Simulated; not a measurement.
# Quasiparticle gap of ZrSe2/ZrSe2 (1T multilayer), part 2 of 2

Aim: the quasiparticle gap of ZrSe2/ZrSe2 (1T multilayer), starting from LDA.

LDA, then G0W0 on it, plane waves, PAW. Known limits of the many-body steps: finite bands, screening cutoff and k mesh; no spin-orbit coupling in G0W0; screening cutoff under 40 eV in some runs.

So far. Step 2 (Relaxation): The program's warnings for this run: xc potential rough in thin density. Step 3 (The LDA band structure): Over mesh and path the gap is 0.169 eV, from k = Γ to k = (0.500, 0.000, 0.000). The least direct gap found is 0.954 eV, at k = Γ. The program's warnings for this run: xc potential rough in thin density.

In doubt: masses and optical values from hybrid runs of this build are listed as unsure (in some of the runs), which bears on the screening that GW takes from such a start.

### Step 4. One-shot GW

G0W0 replaces the xc potential by a self-energy built once from the orbitals of the start. Levels are corrected in the window of bands that the input names, at points of the mesh.

This step: G0W0 on LDA, plane waves, PAW.

input.yaml

```yaml
crystal:
  lattice:
    - [3.7124920231, 0.0, 0.0]
    - [-1.8562460115, 3.2151124033, 0.0]
    - [0.0, 0.0, 41.4]
  atoms:
    - { symbol: Zr, position: [0.0, 0.0, 0.4281324749] }
    - { symbol: Se, position: [0.3333333333, 0.6666666667, 0.4661134961] }
    - { symbol: Se, position: [0.6666666667, 0.3333333333, 0.3903370596] }
    - { symbol: Zr, position: [0.0, 0.0, 0.5718675251] }
    - { symbol: Se, position: [0.3333333333, 0.6666666667, 0.6096629404] }
    - { symbol: Se, position: [0.6666666667, 0.3333333333, 0.5338865039] }
  periodic: [true, true, false]
kpoints:
  mp_grid: { grid: [6, 6, 1] }
hamiltonian:
  xc: lda
scf:
  occupations: { method: fixed }
  convergence: { dr2_threshold: 1.0e-10 }
gw:
  n_empty_bands: 588
  ecut_chi: 65.0
  qp_bands: [v2, c2]
  qp_kpoints: band_edges
  screening: { model: contour_deformation }
```

Command:

```console
> dft run input.yaml --threads 4 --pin off --max-ram 17510MiB --backend cpu --events-out ev --progress --plain --runs-dir out
```

Numbers of over 12 decimals in the logs are rounded to 6 here.

The program printed:

```text
[...]
Crystal: 6 atoms, lattice volume = 494.154 Å³
Basis set: ecut = 420 eV, 9715 PW (Γ)
Bands: 53, of which v1, the nominal top of the filled ones, is band 44 counted from 1 (43 counted from 0)
Symmetry: 12 space group operations
[...]
k-points: 7 of 36
[...]
SCF iter   1: F=—  HF=-29695.842466 eV  |F-HF|=—  |Δ(HF+E_count)|=         —  Δρ=2.56e-3  dr2=3.02e-2  ethr=1.77e-3  ⟨swp⟩=5.9  Hψ=1362  notcnv=0  defer=46
[...]
SCF iter  11: F=-29695.836354 eV  HF=-29695.836354 eV  |F-HF|=7.13e-10  |Δ(HF+E_count)|=  3.27e-11  Δρ=5.62e-8  dr2=3.26e-11  ethr=1.00e-12  ⟨swp⟩=20.7  Hψ=1883  notcnv=0
SCF 1 converged in 11 iterations: F = -29695.836354 eV  dr2 = 3.26e-11
[...]
G₀W₀ screening: q 1/7
[... further progress lines ...]
SCF converged after 11 iterations
Free energy (F): -29695.836354 eV
[...]
Internal energy: -29695.836354 eV  (E = F + TS)
E sigma→0 (E₀):  -29695.836354 eV
Fermi energy:    -5.637556 eV
[...]
--- Band table (eV; the first three rows and the last of 7) ---
  k-point 0: bands = [... 40 lower, -5.7850, -5.7850, -5.6376, -5.6376, -4.6842, -4.6842, -4.6614, -4.6614, ... 5 higher]
  k-point 1: bands = [... 40 lower, -6.7749, -6.5323, -6.3598, -6.1211, -4.7426, -4.7244, -3.8701, -3.8408, ... 5 higher]
  k-point 2: bands = [... 40 lower, -7.3191, -6.9492, -6.7314, -6.6583, -5.2662, -5.1549, -3.2720, -3.1998, ... 5 higher]
  k-point 6: bands = [... 40 lower, -8.0487, -7.8456, -7.8456, -7.5993, -3.8723, -3.8371, -3.4486, -3.4486, ... 5 higher]
--- G₀W₀: contour deformation, 8 samples at zero and on the imaginary axis and 2 off it, 36 q-points, 588 empty bands' worth ---
  eigenvalues of the whole cell's RPA ε∞ on this k-mesh (on a slab, of 1 + 4πα/V) = 1.2506, 9.1702, 9.1702; static W/v taken at q = 0 is 0.270904
  bands read: the sum over 632 bands ends inside a degenerate multiplet in 1 slot, whose members it reads at an even weight; the widest, k=0: bands 632 to 633 (counted from 1) at 1/2 each
  gw.qp_kpoints: band_edges: 4 of 7 stored k-points solved, in 1 pass; an edge of the gap read off the rows below is read off those points alone
    valence top: of the k-points left out ik 4 came nearest to being solved in a further pass, in band 44 (counted from 1, as in the quasiparticle table): it holds the edge there only if its correction is more favourable than any solved in that band by at least 0.892 eV; those differ by 0.107 eV
    conduction bottom: of the k-points left out ik 5 came nearest to being solved in a further pass, in band 45 (counted from 1, as in the quasiparticle table): it holds the edge there only if its correction is more favourable than any solved in that band by at least 0.858 eV; those differ by 0.136 eV
    ik  band        ε_KS         Σx   Σc(E_QP)       V_xc       Z   E_QP_lin       E_QP  E_QP is
     0    43     -5.6376   -17.5723     1.3919   -16.1854  0.7094    -5.6326    -5.6326  root
     0    44     -5.6376   -17.5723     1.3919   -16.1854  0.7094    -5.6326    -5.6326  root
     0    45     -4.6842   -10.6585    -4.8590   -16.2638  0.6902    -3.8917    -3.9379  root
     0    46     -4.6842   -10.6585    -4.8590   -16.2638  0.6902    -3.8917    -3.9379  root
     1    43     -6.3598   -16.8406     1.1407   -15.7374  0.7003    -6.3224    -6.3223  root
     1    44     -6.1211   -17.0313     1.5909   -15.4120  0.7010    -6.1496    -6.1495  root
     1    45     -4.7426   -10.4129    -4.6195   -15.7186  0.6918    -4.0192    -4.0563  root
     1    46     -4.7244   -10.5384    -4.5726   -15.8021  0.6930    -3.9954    -4.0333  root
     2    43     -6.7314   -17.2930     1.6732   -15.5638  0.6959    -6.7876    -6.7873  root
     2    44     -6.6583   -17.2246     1.8262   -15.3421  0.6919    -6.7146    -6.7147  root
     2    45     -5.2662   -10.1280    -4.2297   -14.9861  0.7002    -4.6107    -4.6378  root
     2    46     -5.1549   -10.3662    -4.1984   -15.2046  0.6986    -4.4857    -4.5149  root
     3    43     -6.9233   -17.1130     1.9249   -15.0934  0.6883    -7.0187    -7.0180  root
     3    44     -6.6708   -17.6115     1.9102   -15.5992  0.6982    -6.7733    -6.7728  root
     3    45     -5.4693   -10.2985    -4.0165   -14.9249  0.7016    -4.8351    -4.8593  root
     3    46     -5.3366   -10.5807    -4.0022   -15.2087  0.7002    -4.6835    -4.7108  root
```

Run time: 7.9 min. Hardware: 4 threads of Arm Neoverse V1, shared host; peak memory 4.8 GiB.

This step gave:

```
bands summed                                    : 632
plane waves in the screening matrix             : 625
q-points in the mesh                            : 36
G0W0 gap over the corrected points              : 0.7732 eV
k of the valence top                            : 0, 0, 0
k of the conduction bottom                      : 0, -0.5, 0
starting gap on the mesh                        : 0.1683 eV
Z at the valence top                            : 0.7094
Z at the conduction bottom                      : 0.7016
least direct G0W0 gap over the corrected points : 1.695 eV
```

Over 4 of 7 irreducible mesh points the G0W0 gap is 0.773 eV, from k = Γ to k = (0.000, -0.500, 0.000). The LDA gap of this run on the mesh is 0.168 eV. The two states that bound the G0W0 gap lie that far apart at the start, so the correction of the gap is 0.773 − 0.168 = +0.605 eV. The start of this run differs from the step before in occupations.

Labels follow the order of the start: v1 is the top filled band, c1 the lowest empty one; levels that stay degenerate share a row, the window can cut a multiplet, doubted levels are not marked in this list, bands outside the window were not corrected, and the list may be a part of the corrected levels. Levels before and after the correction, in eV, zero at the valence-band top of each column:

```
           conduction bottom  valence top
Kohn-Sham               0.17         0.00
     G0W0               0.77         0.00
```

```
                   level  occupation  energy (eV)
Kohn-Sham        Γ v2-v1           2        0.000
Kohn-Sham        Γ c1-c2           0        0.953
Kohn-Sham  (0 -0.5 0) v2           2       -1.286
Kohn-Sham  (0 -0.5 0) v1           2       -1.033
Kohn-Sham  (0 -0.5 0) c1           0        0.168
Kohn-Sham  (0 -0.5 0) c2           0        0.301
     G0W0        Γ v2-v1           2        0.000
     G0W0        Γ c1-c2           0        1.695
     G0W0  (0 -0.5 0) v2           2       -1.385
     G0W0  (0 -0.5 0) v1           2       -1.140
     G0W0  (0 -0.5 0) c1           0        0.773
     G0W0  (0 -0.5 0) c2           0        0.922
```

The parts of the quasiparticle energy for the two states that bound the G0W0 gap, in eV on the run's own scale (QP = start + Σx + Σc − Vxc, with Σc at the quasiparticle energy):

```
             edge                       k  band   start       Σx      Σc      Vxc      Z      QP
      valence top                       Γ    43  −5.638  −17.572   1.392  −16.185  0.709  −5.633
conduction bottom  (0.000, -0.500, 0.000)    45  −5.469  −10.299  −4.016  −14.925  0.702  −4.859
```

### Step 5. Spin-orbit coupling in LDA

This run has two-component orbitals with spin-orbit coupling.

This step: DFT, LDA with spin-orbit coupling, plane waves, PAW.

input.yaml, the sections that differ from step 4:

```yaml
kpoints:
  mp_grid: { grid: [6, 6, 1] }
  band_path:
    path: [[0.0, 0.0, 0.0], [0.5, 0.0, 0.0], [0.3333333333, 0.3333333333, 0.0]]
    npoints: 1
scf:
  occupations: { method: fermi_dirac, width: 0.02 }
  n_extra_bands: 12
magnetization:
  noncollinear: true
  spin_orbit: true
output:
  eigenvalues: true
  forces: true
  stress: true
# crystal, hamiltonian: as in step 4
# gw: removed
```

The program printed:

```text
[...]
non-collinear run that drives no moment, with spin-orbit: no starting moment large enough to seed its density (crystal.atoms[].spin), no starting occupations that ask for one, no magnetisation constraint and no magnetic field, so the semilocal B_xc is pinned to zero
Crystal: 6 atoms, lattice volume = 494.154 Å³
Basis set: ecut = 420 eV, 9715 PW (Γ)
Bands: 100, of which v1, the nominal top of the filled ones, is band 88 counted from 1 (87 counted from 0)
Symmetry: 12 space group operations + 12 with time reversal
[...]
k-points: 7 of 36
Projection manifold: j_resolved (fully-relativistic pseudo-atomic orbitals)
[...]
SCF iter   1: F=—  HF=-29699.235383 eV  |F-HF|=—  |Δ(HF+E_count)|=         —  Δρ=2.13e-2  dr2=3.31e0  dr2_m=0.00e0 (ungated)  ethr=3.10e-3  |M|=0.00e0 ∫|m|=0.00e0 μB  |m|>n=0.0e0 m-floor=0.0e0 τ_xc=0.0e0  β_m=0.30  ⟨swp⟩=10.3  Hψ=2095  notcnv=0
[...]
spin=Noncollinear: Resta preconditioning applied to the charge; magnetization (m_x, m_y, m_z) channels mix plain (no charge-response kernel on spin).
SCF iter   2: F=—  HF=-29698.460990 eV  |F-HF|=—  |Δ(HF+E_count)|=   7.74e-1  Δρ=1.23e-2  dr2=1.05e0  dr2_m=0.00e0 (ungated)  ethr=3.10e-3  |M|=0.00e0 ∫|m|=0.00e0 μB  |m|>n=0.0e0 m-floor=0.0e0 τ_xc=0.0e0  β_m=0.46  ⟨swp⟩=2.6  Hψ=530  notcnv=0  defer=38
[...]
SCF iter  11: F=-29698.104312 eV  HF=-29698.104312 eV  |F-HF|=1.39e-8  |Δ(HF+E_count)|=   4.13e-8  Δρ=1.25e-6  dr2=1.12e-8  dr2_m=0.00e0 (ungated)  ethr=1.14e-10  |M|=0.00e0 ∫|m|=0.00e0 μB  |m|>n=0.0e0 m-floor=0.0e0 τ_xc=0.0e0  ⟨swp⟩=17.0  Hψ=1951  notcnv=0
SCF 1 converged in 11 iterations: F = -29698.104312 eV  dr2 = 1.12e-8
[...]
SCF converged after 11 iterations
Magnetization: |M| = 0.0000 μB,  M = (+0.0000, +0.0000, +0.0000) μB
Absolute magnetization: 0.0000 μB (∫|m|)
  site 0: m = (+0.0000, +0.0000, +0.0000) μB, |m| = 0.0000 μB  (R = 1.09 Å)
  site 1: m = (+0.0000, +0.0000, +0.0000) μB, |m| = 0.0000 μB  (R = 1.10 Å)
  site 2: m = (+0.0000, +0.0000, +0.0000) μB, |m| = 0.0000 μB  (R = 1.09 Å)
  site 3: m = (+0.0000, +0.0000, +0.0000) μB, |m| = 0.0000 μB  (R = 1.09 Å)
  site 4: m = (+0.0000, +0.0000, +0.0000) μB, |m| = 0.0000 μB  (R = 1.09 Å)
  site 5: m = (+0.0000, +0.0000, +0.0000) μB, |m| = 0.0000 μB  (R = 1.10 Å)
Free energy (F): -29698.104312 eV
[...]
Internal energy: -29698.101846 eV  (E = F + TS)
E sigma→0 (E₀):  -29698.103079 eV
Entropy (-TS):   -0.002467 eV (-0.411 meV/atom)
Fermi energy:    -5.490174 eV
[...]
--- Forces (eV/Å), atoms counted from 1 ---
  atom   1  Zr     0.00000000     0.00000000     0.00469210
  atom   2  Se     0.00000000    -0.00000000     0.02346154
  atom   3  Se    -0.00000000     0.00000000    -0.02582041
  atom   4  Zr    -0.00000000    -0.00000000    -0.00469210
  atom   5  Se     0.00000000    -0.00000000     0.02582041
  atom   6  Se    -0.00000000     0.00000000    -0.02346154
  max |Σ_I F_I| component: 7.01e-18 eV/Å
--- 2D stress c σ (N/m, compression-positive) ---
       -0.210944       0.000000       0.000000
        0.000000      -0.210944       0.000000
        0.000000       0.000000       0.000000
  P = ½ c Tr σ = -0.2109 N/m
--- Band table (eV; the first three rows and the last of 7) ---
  k-point 0: bands = [... 84 lower, -5.6300, -5.6300, -5.4794, -5.4794, -4.6812, -4.6812, -4.6739, -4.6739, ... 8 higher]
  k-point 1: bands = [... 84 lower, -6.3889, -6.3889, -6.0768, -6.0768, -4.7366, -4.7366, -4.7193, -4.7193, ... 8 higher]
  k-point 2: bands = [... 84 lower, -6.8287, -6.8287, -6.5673, -6.5673, -5.2602, -5.2602, -5.1501, -5.1501, ... 8 higher]
  k-point 6: bands = [... 84 lower, -7.8166, -7.8166, -7.5975, -7.5975, -3.8654, -3.8654, -3.8308, -3.8308, ... 8 higher]
```

It took 42 s on 4 threads; peak memory 3 GiB.

This step gave:

- gap: 0.01564 eV
- valence top at: Γ
- conduction bottom at: M
- least direct gap: 0.7982 eV
- cell height: 41.4 Å
- thickness between outer atoms: 9.080 Å
- ionisation potential (top face): 5.479 eV
- electron affinity (top face): 5.464 eV

Over mesh and listed points the gap is 0.016 eV, from k = Γ to k = (0.500, 0.000, 0.000). The least direct gap found is 0.798 eV, at k = Γ. A gap this narrow can be one between bands that have crossed; their order was not checked. It is no wider than five times the smearing of 0.02 eV. LDA+SOC against LDA: 0.016 − 0.169 = −0.153 eV, with the same mesh, set of files (read in its fully relativistic form for the spin-orbit run) and cutoff, and both edges at the same k points. The spin-orbit run sees mesh and listed points alone, so its gap is an upper bound: the coupling can move an edge off these points, and the change over the zone, its sign included where it is small, is not known. The order of the bands was not checked, so with a gap cut this far they may have crossed.

### Step 6. The runs together

Each gap is the least one over the points named; times are wall times on shared hosts, not benchmarks. A G0W0 time includes the run's own self-consistent start. Runs with listed points see these and the mesh alone, so an edge that moves elsewhere is missed. Rows marked * are further runs, not shown as steps, whose inputs differ from the G0W0 step on the same start in the columns given; solver thresholds can differ too. Symmetry makes (0.500, 0.000, 0.000) and (0.000, -0.500, 0.000) one point.

```
    level   mesh       files, cutoff  bands summed, screening                          points  gap (eV)  valence top       conduction bottom  least direct gap (eV)     time
      LDA  6×6×1  soft_2 PAW, 420 eV                        -                   mesh and path     0.169            Γ   (0.500, 0.000, 0.000)                  0.954    7.8 s
  LDA+SOC  6×6×1  soft_2 PAW, 420 eV                        -          mesh and listed points     0.016            Γ   (0.500, 0.000, 0.000)                  0.798     42 s
G0W0@LDA*  6×6×1  soft_2 PAW, 420 eV               286, 36 eV  4 of 7 irreducible mesh points     0.682            Γ  (0.000, -0.500, 0.000)                  1.613  1.8 min
 G0W0@LDA  6×6×1  soft_2 PAW, 420 eV               632, 65 eV  4 of 7 irreducible mesh points     0.773            Γ  (0.000, -0.500, 0.000)                  1.695  7.9 min
```

### Step 7. Outcome

```json
{"LDA gap over mesh and path": "0.169 eV, from k = Γ to k = (0.500, 0.000, 0.000)", "G0W0@LDA gap over 4 of 7 irreducible mesh points": "0.773 eV, from k = Γ to k = (0.000, -0.500, 0.000)", "LDA+SOC gap over mesh and listed points": "0.016 eV", "GW settings": "6×6×1 mesh, 588 empty bands, screening to 65 eV", "known limits": "finite bands, screening cutoff and k mesh; no spin-orbit coupling in G0W0; screening cutoff under 40 eV in some runs"}
```

**Reading.** Over 4 of 7 irreducible mesh points the G0W0 gap is 0.773 eV, from k = Γ to k = (0.000, -0.500, 0.000). The LDA gap of this run on the mesh is 0.168 eV. The two states that bound the G0W0 gap lie that far apart at the start, so the correction of the gap is 0.773 − 0.168 = +0.605 eV. The valence state moves by −5.633 − (−5.638) = +0.005 eV and the conduction state by −4.859 − (−5.469) = +0.610 eV, on the run's own scale; with 286 bands the edge states move by +0.313 and +0.827 eV, so the split between the edges depends on the bands and cutoff. Both edges that LDA shows over mesh and path lie at k points where levels were corrected. Levels at other points were not corrected, so a lower G0W0 gap elsewhere in the zone is not ruled out. From 286 bands and 36 eV to 632 bands and 65 eV the gap moves by 0.773 − 0.682 = +0.091 eV; bands and screening cutoff rise together, so their parts are not told apart. Two runs can't test a law of convergence, so the limit is not known. G0W0 on other starts in this series, not shown as steps and not all at these settings: 1.101 eV on HSE06 (6×6×1, soft_2 PAW, 317 bands, 39 eV). LDA+SOC against LDA: 0.016 − 0.169 = −0.153 eV, with the same mesh, set of files (read in its fully relativistic form for the spin-orbit run) and cutoff, and both edges at the same k points. The spin-orbit run sees mesh and listed points alone, so its gap is an upper bound: the coupling can move an edge off these points, and the change over the zone, its sign included where it is small, is not known. The order of the bands was not checked, so with a gap cut this far they may have crossed. What spin-orbit coupling does to the G0W0 levels was not computed, so no sum with the G0W0 gap is formed. The G0W0 runs are scalar-relativistic. No pair of G0W0 runs that differ in the mesh alone is shown (6×6×1 is a supercell whose nearest images lie 22 Å apart), so the error from the mesh is not known here. G0W0 is shown with one set of atomic data (soft_2 PAW), so the error from the files is not known here. A screening cutoff under 40 eV is crude: G0W0@LDA with 286 bands at 36 eV.

[Paths, hosts, dates, memory and timing lines, banners, echoed tables and standing remarks are left out of the program output.]

[Logs are printed without paths, hosts, clocks, repeated set-up lines and the standing remarks that a program may print on its own settings, such as how far it seeks lower states.]

[Runs of the session that timed out or met a known fault of the program may be left out.]

[Cells called generated may have been cut or substituted from an entry of the Crystallography Open Database or the Materials Project.]

[Hosts, paths, dates, database ids (printed as entryN), source tags and the programs' standing remarks are cut or masked in the printed files.]
